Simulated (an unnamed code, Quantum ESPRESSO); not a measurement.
# ZrSnO3 (Pm-3m): Raman and infrared activity, part 2 of 3

Which lines does ZrSnO3 (Pm-3m) show in Raman and infrared spectra?

Quantum ESPRESSO 8.0 development, patched; DFT LDA, scalar-relativistic, plane waves, PseudoDojo norm-conserving pseudopotentials.

So far. Step 2 (A probe with smearing): A gap of 1.7 eV opens on this mesh, so the crystal is taken as an insulator; the start stands at -2.1 GPa. Step 4 (Self-consistent run for the response): The cell stands at -0.03 GPa, close enough for phonons. The relaxed cell has a = 4.097 Å (conventional setting).

The structure was built from a prototype and need not be the compound's stable phase.

## (5) Linear response at Γ

At q = 0 one unit cell holds all displacements; symmetry groups them into irreducible representations that are solved one by one. The response to a field gives ε∞ and the Born charges, which polar modes need. Third-order response adds the Raman tensors.

Input file ph.in:

```
phonons
&INPUTPH
  prefix = 'x'
  outdir = './tmp'
  fildyn = 'g.dyn'
  tr2_ph = 1.0d-18
  epsil  = .true.
  lraman = .true.
  elop   = .true.
/
0.000000000000 0.000000000000 0.000000000000
```

Command:

```sh
$ OMP_NUM_THREADS=1 mpirun -n 4 ph.x -nk 4 -in ph.in > ph.out
```

What it wrote:

```text
[banners, grids, parts of the stress and lines that vanish by symmetry left out]
[banner, memory and clock lines left out]
Program PHONON v.8.0dev

[...]
(   1q-points):
[...]
Exchange-correlation= PW
                           (   1   4   0   0   0   0   0)
[...]
kinetic-energy cut-off    =      84.0000  Ry
     charge density cut-off    =     336.0000  Ry
     convergence threshold     =      1.0E-18
[...]
Exchange-correlation= PW
                           (   1   4   0   0   0   0   0)
[...]
q = (   0.0000000   0.0000000   0.0000000 )
     49 Sym.Ops. (with q -> -q+G )
     G cutoff =  510.0718  (  48489 G-vectors)     FFT grid: ( 45, 45, 45)
     number of k points=    20
[...]
Mode symmetry, O_h (m-3m)  point group:
[...]
Dielectric constant
[...]
End of electric fields calculation
          Dielectric constant in cartesian axis
          (       7.872618961       0.000000000       0.000000000 )
          (       0.000000000       7.872618961       0.000000000 )
          (       0.000000000       0.000000000       7.872618961 )
          Effective charges (d Force / dE) in cartesian axis without acoustic sum rule applied (asr)
           atom    1  Sn    Mean Z*:        4.25564
      Ex  (        4.25564        0.00000        0.00000 )
      Ey  (        0.00000        4.25564        0.00000 )
      Ez  (        0.00000        0.00000        4.25564 )
           atom    2  Zr    Mean Z*:        5.89264
      Ex  (        5.89264        0.00000        0.00000 )
      Ey  (        0.00000        5.89264        0.00000 )
      Ez  (        0.00000        0.00000        5.89264 )
           atom    3  O     Mean Z*:       -3.39150
      Ex  (       -2.66381        0.00000        0.00000 )
      Ey  (        0.00000       -2.66381        0.00000 )
      Ez  (        0.00000        0.00000       -4.84687 )
           atom    4  O     Mean Z*:       -3.39150
      Ex  (       -2.66381        0.00000        0.00000 )
      Ey  (        0.00000       -4.84687        0.00000 )
      Ez  (        0.00000        0.00000       -2.66381 )
           atom    5  O     Mean Z*:       -3.39150
      Ex  (       -4.84687        0.00000        0.00000 )
      Ey  (        0.00000       -2.66381        0.00000 )
      Ez  (        0.00000        0.00000       -2.66381 )
          Effective charges Sum: Mean:       -0.02622
[...]
Effective charges (d Force / dE) in cartesian axis with asr applied:
           atom    1  Sn    Mean Z*:        4.26089
[...]
atom    2  Zr    Mean Z*:        5.89788
[...]
atom    3  O     Mean Z*:       -3.38626
[...]
atom    4  O     Mean Z*:       -3.38626
[...]
atom    5  O     Mean Z*:       -3.38626
[...]
Dielectric constant from finite-differences
          (       7.872435950       0.000000000       0.000000000 )
          (       0.000000000       7.872435950       0.000000000 )
          (       0.000000000       0.000000000       7.872435950 )
[...]
(       0.000000000       0.000000000       0.000000000 )
          (       0.000000000       0.000000000      -0.000000000 )
          (       0.000000000      -0.000000000       0.000000000 )
          (       0.000000000       0.000000000       0.000000000 )
          (       0.000000000       0.000000000       0.000000000 )
          (       0.000000000       0.000000000       0.000000000 )
          (       0.000000000      -0.000000000       0.000000000 )
          (       0.000000000       0.000000000       0.000000000 )
[...]
(       0.000000000       0.000000000       0.000000000 )
          (       0.000000000       0.000000000       0.000000000 )
          (       0.000000000       0.000000000       0.000000000 )
          (       0.000000000       0.000000000       0.000000000 )
          (       0.000000000       0.000000000       0.000000000 )
[...]
Representation #   1 modes #   1   2   3
[...]
End of self-consistent calculation
     Convergence has been achieved
     Representation #   2 modes #   4   5   6
[...]
End of self-consistent calculation
     Convergence has been achieved
     Representation #   3 modes #   7   8   9
[...]
End of self-consistent calculation
     Convergence has been achieved
     Representation #   4 modes #  10  11  12
[...]
End of self-consistent calculation
     Convergence has been achieved
     Representation #   5 modes #  13  14  15
[...]
End of self-consistent calculation
     Convergence has been achieved
[...]
Dielectric constant in cartesian axis
          (       7.872618961       0.000000000       0.000000000 )
          (       0.000000000       7.872618961       0.000000000 )
          (       0.000000000       0.000000000       7.872618961 )
          Effective charges (d Force / dE) in cartesian axis without acoustic sum rule applied (asr)
           atom    1  Sn    Mean Z*:        4.25564
      Ex  (        4.25564        0.00000        0.00000 )
      Ey  (        0.00000        4.25564        0.00000 )
      Ez  (        0.00000        0.00000        4.25564 )
           atom    2  Zr    Mean Z*:        5.89264
      Ex  (        5.89264        0.00000        0.00000 )
      Ey  (        0.00000        5.89264        0.00000 )
      Ez  (        0.00000        0.00000        5.89264 )
           atom    3  O     Mean Z*:       -3.39150
      Ex  (       -2.66381        0.00000        0.00000 )
      Ey  (        0.00000       -2.66381        0.00000 )
      Ez  (        0.00000        0.00000       -4.84687 )
           atom    4  O     Mean Z*:       -3.39150
      Ex  (       -2.66381        0.00000        0.00000 )
      Ey  (        0.00000       -4.84687        0.00000 )
      Ez  (        0.00000        0.00000       -2.66381 )
           atom    5  O     Mean Z*:       -3.39150
      Ex  (       -4.84687        0.00000        0.00000 )
      Ey  (        0.00000       -2.66381        0.00000 )
      Ez  (        0.00000        0.00000       -2.66381 )
          Effective charges Sum: Mean:       -0.02622
[...]
Effective charges (d Force / dE) in cartesian axis with asr applied:
           atom    1  Sn    Mean Z*:        4.26089
[...]
atom    2  Zr    Mean Z*:        5.89788
[...]
atom    3  O     Mean Z*:       -3.38626
[...]
atom    4  O     Mean Z*:       -3.38626
[...]
atom    5  O     Mean Z*:       -3.38626
[...]
q = (    0.000000000   0.000000000   0.000000000 )
[...]
freq (    1) =      -5.847415 [THz] =    -195.048753 [cm-1]
     freq (    2) =      -5.847415 [THz] =    -195.048753 [cm-1]
     freq (    3) =      -5.847415 [THz] =    -195.048753 [cm-1]
     freq (    4) =      -2.574754 [THz] =     -85.884555 [cm-1]
     freq (    5) =      -2.574754 [THz] =     -85.884555 [cm-1]
     freq (    6) =      -2.574754 [THz] =     -85.884555 [cm-1]
     freq (    7) =       0.042793 [THz] =       1.427405 [cm-1]
     freq (    8) =       0.042793 [THz] =       1.427405 [cm-1]
     freq (    9) =       0.042793 [THz] =       1.427405 [cm-1]
     freq (   10) =       4.540287 [THz] =     151.447673 [cm-1]
     freq (   11) =       4.540287 [THz] =     151.447673 [cm-1]
     freq (   12) =       4.540287 [THz] =     151.447673 [cm-1]
     freq (   13) =      17.724117 [THz] =     591.212909 [cm-1]
     freq (   14) =      17.724117 [THz] =     591.212909 [cm-1]
     freq (   15) =      17.724117 [THz] =     591.212909 [cm-1]
[...]
Mode symmetry, O_h (m-3m)  point group:
     freq (   1-   3) =       -195.0  [cm-1]   --> T_1u G_15  G_4- I
     freq (   4-   6) =        -85.9  [cm-1]   --> T_2u G_25  G_5-
     freq (   7-   9) =          1.4  [cm-1]   --> T_1u G_15  G_4- I
     freq (  10-  12) =        151.4  [cm-1]   --> T_1u G_15  G_4- I
     freq (  13-  15) =        591.2  [cm-1]   --> T_1u G_15  G_4- I
```

Read from the output:

| Quantity | Value |
| --- | --- |
| miss of the charge sum rule | 0.02621 e |
| largest acoustic frequency at the zone centre before the sum rule | 1.43 cm⁻¹ |
| highest optical zone-centre mode (no LO-TO term) | 591.2 cm⁻¹ |
| lowest optical zone-centre mode | -195.1 cm⁻¹ |
| mean high-frequency dielectric constant | 7.873 |
| largest Born charge in size (third of the trace) | 5.893 e |

Born charge (rows field, columns displacement), before the sum rule (e), principal values of the symmetric part by kind of site:

```csv
atom,atoms with these values,low,middle,high,mean
Sn1,1,4.26,4.26,4.26,4.26
Zr2,1,5.89,5.89,5.89,5.89
O3,3,-4.85,-2.66,-2.66,-3.39
```

In full for Zr2:

```
5.89 0.00 0.00
0.00 5.89 0.00
0.00 0.00 5.89
```

High-frequency dielectric tensor:

```
7.87 0.00 0.00
0.00 7.87 0.00
0.00 0.00 7.87
```

The acoustic modes at Γ come out as far as 1.4 cm⁻¹ from zero, where they should vanish, a small numerical error; the Born charges miss their sum rule by 0.026 e, which is fair. The lowest optical mode is imaginary, 195i cm⁻¹, an instability at this level and on this k mesh.

## (6) Zone-centre analysis

A rigid shift of the crystal must cost nothing, but grids and finite bases break this; the acoustic sum rule is imposed before the matrix is diagonalised again. With Born charges the intensities follow; a static dielectric tensor has no meaning with imaginary modes.

Input file dynmat.in:

```
&INPUT
  fildyn = 'g.dyn'
  asr    = 'simple'
  fileig = 'dynmat.eig'
  lperm  = .true.
/
```

Command:

```sh
$ dynmat.x -in dynmat.in > dynmat.out
```

What it wrote:

```text
[banner, memory and clock lines left out]
Program DYNMAT v.8.0dev

     Reading Dynamical Matrix from file g.dyn
     ...Force constants read
     ...epsilon and Z* read
     ...Raman cross sections read
     A direction for q was not specified:TO-LO splitting will be absent

     Polarizability (A^3 units)
     multiply by 0.303871 for Clausius-Mossotti correction (not under assume_isolated = 'mt')
        37.600492    0.000000    0.000000
         0.000000   37.600492    0.000000
         0.000000    0.000000   37.600492

     IR activities are in (D/A)^2/amu units

# mode   [cm-1]    [THz]      IR
    1   -195.11   -5.8492   32.8252
    2   -195.11   -5.8492   32.8252
    3   -195.11   -5.8492   32.8252
    4    -86.10   -2.5811    0.0000
    5    -86.10   -2.5811    0.0000
    6    -86.10   -2.5811    0.0000
    7      0.00    0.0000    0.0000
    8      0.00    0.0000    0.0000
    9      0.00    0.0000    0.0000
   10    151.44    4.5399    6.5958
   11    151.44    4.5399    6.5958
   12    151.44    4.5399    6.5958
   13    591.22   17.7243   27.0927
   14    591.22   17.7243   27.0927
   15    591.22   17.7243   27.0927

Electronic dielectric permittivity tensor (relative, adimensional)
         7.872619    0.000000    0.000000
         0.000000    7.872619    0.000000
         0.000000    0.000000    7.872619

 ... with zone-center polar mode contributions
        19.199605    0.000000   -0.000000
         0.000000   19.199605   -0.000000
        -0.000000   -0.000000   19.199605

[end of the log left out, with the tail of the file of modes that dynmat.x writes under the same name]
```

Unit eigenvectors of the mass-weighted matrix after the sum rule; no LO-TO term. Modes at Γ, with each element's share of the kinetic energy (negative means imaginary):

```csv
mode,frequency (cm⁻¹),Sn %,Zr %,O %
1,-195.1,28,0,71
2,-195.1,28,0,71
3,-195.1,28,0,71
4,-86.1,0,0,100
5,-86.1,0,0,100
6,-86.1,0,0,100
7,0.0,46,35,19
8,0.0,46,35,19
9,0.0,46,35,19
10,151.4,26,59,15
11,151.4,26,59,15
12,151.4,26,59,15
13,591.2,0,5,94
14,591.2,0,5,94
15,591.2,0,5,94
```

Displacements in mode 1 (-195.1 cm⁻¹), the largest set to 1:
```
Sn1  0.01  0.00 -0.34
Zr2  0.00  0.00  0.03
O3  -0.02  0.01  0.33
O4  -0.02  0.00  1.00
O5  -0.01  0.01  1.00
```

Displacements in mode 13 (591.2 cm⁻¹), the largest set to 1:
```
Sn1  0.00  0.00 -0.01
Zr2  0.00  0.00 -0.10
O3   0.00  0.00  1.00
O4   0.00  0.00 -0.17
O5   0.00  0.00 -0.17
```

Degenerate modes summed, no LO-TO term; imaginary modes left out. Lines of the infrared spectrum (strongest = 100):

```csv
position (cm⁻¹),lines merged,"IR intensity, relative"
151,3,24
591,3,100
```

The rule moves no optical mode by more than 0.3 cm⁻¹.

## (7) Sum rules set otherwise (asr crystal)

The rule can be imposed in more than one way; the choices should agree where the raw error is small.

Input file dynmat.in:

```
&INPUT
  fildyn = 'g.dyn'
  asr    = 'crystal'
  fileig = 'dynmat.eig'
  lperm  = .true.
/
```

Command:

```sh
$ dynmat.x -in dynmat.in > dynmat.out
```

What it wrote:

```text
[banner, memory and clock lines left out]
Program DYNMAT v.8.0dev

     Reading Dynamical Matrix from file g.dyn
     ...Force constants read
     ...epsilon and Z* read
     ...Raman cross sections read
     Acoustic Sum Rule: || Z*(ASR) - Z*(orig)|| =    2.031004E-02
     Acoustic Sum Rule: ||dyn(ASR) - dyn(orig)||=    7.556427E-05
     A direction for q was not specified:TO-LO splitting will be absent

     Polarizability (A^3 units)
     multiply by 0.303871 for Clausius-Mossotti correction (not under assume_isolated = 'mt')
        37.600492    0.000000    0.000000
         0.000000   37.600492    0.000000
         0.000000    0.000000   37.600492

     IR activities are in (D/A)^2/amu units

# mode   [cm-1]    [THz]      IR
    1   -195.10   -5.8489   32.8236
    2   -195.10   -5.8489   32.8236
    3   -195.10   -5.8489   32.8236
    4    -85.88   -2.5748    0.0000
    5    -85.88   -2.5748    0.0000
    6    -85.88   -2.5748    0.0000
    7     -0.00   -0.0000    0.0000
    8     -0.00   -0.0000    0.0000
    9      0.00    0.0000    0.0000
   10    151.44    4.5401    6.5989
   11    151.44    4.5401    6.5989
   12    151.44    4.5401    6.5989
   13    591.22   17.7242   27.0912
   14    591.22   17.7242   27.0912
   15    591.22   17.7242   27.0912

Electronic dielectric permittivity tensor (relative, adimensional)
         7.872619    0.000000    0.000000
         0.000000    7.872619    0.000000
         0.000000    0.000000    7.872619

 ... with zone-center polar mode contributions
        19.203048    0.000000    0.000000
         0.000000   19.203048   -0.000000
         0.000000   -0.000000   19.203048

[end of the log left out, with the tail of the file of modes that dynmat.x writes under the same name]
```

Zone-centre frequencies as printed; negative means imaginary. Modes:

```
mode  frequency (cm⁻¹)
   1            -195.1
   2            -195.1
   3            -195.1
   4            -85.88
   5            -85.88
   6            -85.88
   7                 0
   8                 0
   9                 0
  10             151.4
  11             151.4
  12             151.4
  13             591.2
  14             591.2
  15             591.2
```

Against the first rule no mode moves by more than 0.3 cm⁻¹.

## (8) Sum rules set otherwise: a sum rule for molecules or wires on a crystal

This rule also removes rotations, which suits molecules and not a crystal; it is tried to see the harm.

Input file dynmat.in:

```
&INPUT
  fildyn = 'g.dyn'
  asr    = 'zero-dim'
  fileig = 'dynmat.eig'
  lperm  = .true.
/
```

Command:

```sh
$ dynmat.x -in dynmat.in > dynmat.out
```

What it wrote:

```text
[banner, memory and clock lines left out]
Program DYNMAT v.8.0dev

     Reading Dynamical Matrix from file g.dyn
     ...Force constants read
     ...epsilon and Z* read
     ...Raman cross sections read
     Warning: this looks like a crystal, not a molecule in a box: use asr = 'crystal'
     Acoustic Sum Rule: || Z*(ASR) - Z*(orig)|| =    2.031004E-02
     Acoustic Sum Rule: ||dyn(ASR) - dyn(orig)||=    2.293697E-01
     Message from routine dynmat:
     WARNING: the charges keep any dipole. Ignore the strengths of the modes set to zero; with q typed a rigid rotation may get a frequency
     A direction for q was not specified:TO-LO splitting will be absent

     Polarizability (A^3 units)
     multiply by 0.303871 for Clausius-Mossotti correction (not under assume_isolated = 'mt')
        37.600492    0.000000    0.000000
         0.000000   37.600492    0.000000
         0.000000    0.000000   37.600492

     IR activities are in (D/A)^2/amu units

# mode   [cm-1]    [THz]      IR
    1   -211.56   -6.3425   27.6289
    2   -211.56   -6.3425   27.6289
    3   -195.10   -5.8489   32.8236
    4     -0.00   -0.0000    0.0982
    5     -0.00   -0.0000    0.1319
    6      0.00    0.0000    0.7667
    7      0.00    0.0000    0.1683
    8      0.00    0.0000    0.0870
    9      0.00    0.0000    0.7550
   10    121.12    3.6310    6.8982
   11    121.12    3.6310    6.8982
   12    151.44    4.5401    6.5989
   13    545.62   16.3574   30.9829
   14    545.62   16.3574   30.9829
   15    591.22   17.7242   27.0912

Electronic dielectric permittivity tensor (relative, adimensional)
         7.872619    0.000000    0.000000
         0.000000    7.872619    0.000000
         0.000000    0.000000    7.872619

 ... with zone-center polar mode contributions
        23.527416   -2.162184   -2.162184
        -2.162184   23.527416   -2.162184
        -2.162184   -2.162184   23.527416

[end of the log left out, with the tail of the file of modes that dynmat.x writes under the same name]
```

The run ended normally, but on settings that are not sound.

The fault: a sum rule for molecules or wires on a crystal; 3 optical modes are projected out to zero frequency, as if they were rotations.

For a crystal the rule has to be 'simple' or 'crystal'.

Zone-centre frequencies as printed; negative means imaginary. Modes:

```
mode  frequency (cm⁻¹)
   1            -211.6
   2            -211.6
   3            -195.1
   4                 0
   5                 0
   6                 0
   7                 0
   8                 0
   9                 0
  10             121.1
  11             121.1
  12             151.4
  13             545.6
  14             545.6
  15             591.2
```

## (9) Modes along a direction of q (1 0 0)

A longitudinal polar mode sets up a macroscopic field that stiffens it; the term hangs on the direction from which q goes to zero.

Input file dynmat.in:

```
&INPUT
  fildyn = 'g.dyn'
  asr    = 'simple'
  fileig = 'dynmat.eig'
  q(1)   = 1.0
  q(2)   = 0.0
  q(3)   = 0.0
/
```

Command:

```sh
$ dynmat.x -in dynmat.in > dynmat.out
```

What it wrote:

```text
[banner, memory and clock lines left out]
Program DYNMAT v.8.0dev

     Reading Dynamical Matrix from file g.dyn
     ...Force constants read
     ...epsilon and Z* read
     ...Raman cross sections read

     Polarizability (A^3 units)
     multiply by 0.303871 for Clausius-Mossotti correction (not under assume_isolated = 'mt')
        37.600492    0.000000    0.000000
         0.000000   37.600492    0.000000
         0.000000    0.000000   37.600492

     IR activities are in (D/A)^2/amu units

# mode   [cm-1]    [THz]      IR
    1   -195.11   -5.8492   32.8252
    2   -195.11   -5.8492   32.8252
    3    -86.10   -2.5811    0.0000
    4    -86.10   -2.5811    0.0000
    5    -86.10   -2.5811    0.0000
    6     -0.00   -0.0000    0.0000
    7      0.00    0.0000    0.0000
    8      0.00    0.0000    0.0000
    9     80.98    2.4278    1.5589
   10    151.44    4.5399    6.5958
   11    151.44    4.5399    6.5958
   12    298.50    8.9488   16.3637
   13    591.22   17.7243   27.0927
   14    591.22   17.7243   27.0927
   15    707.70   21.2164   48.5911

[end of the log left out, with the tail of the file of modes that dynmat.x writes under the same name]
```

This step gave:

| Item | Value |
| --- | --- |
| highest mode moved by the LO-TO term | 707.7 cm⁻¹ |

Zone-centre frequencies as printed; negative means imaginary. Modes:

```csv
mode,frequency (cm⁻¹)
1,-195.1
2,-195.1
3,-86.1
4,-86.1
5,-86.1
6,0
7,0
8,0
9,80.98
10,151.4
11,151.4
12,298.5
13,591.2
14,591.2
15,707.7
```

The field moves 3 modes; the highest of them now lies at 708 cm⁻¹, where the highest that moved away lay at 591.

(Part 2 of 3 ends here.)

[Host names and launcher messages were left out of these logs when they were recorded.]

[Logs are printed without paths, hosts, clocks, repeated set-up lines and the standing remarks that a program may print on its own settings, such as how far it seeks lower states.]

[Hosts, paths, dates, database ids (printed as entryN), source tags and the programs' standing remarks are cut or masked in the printed files.]
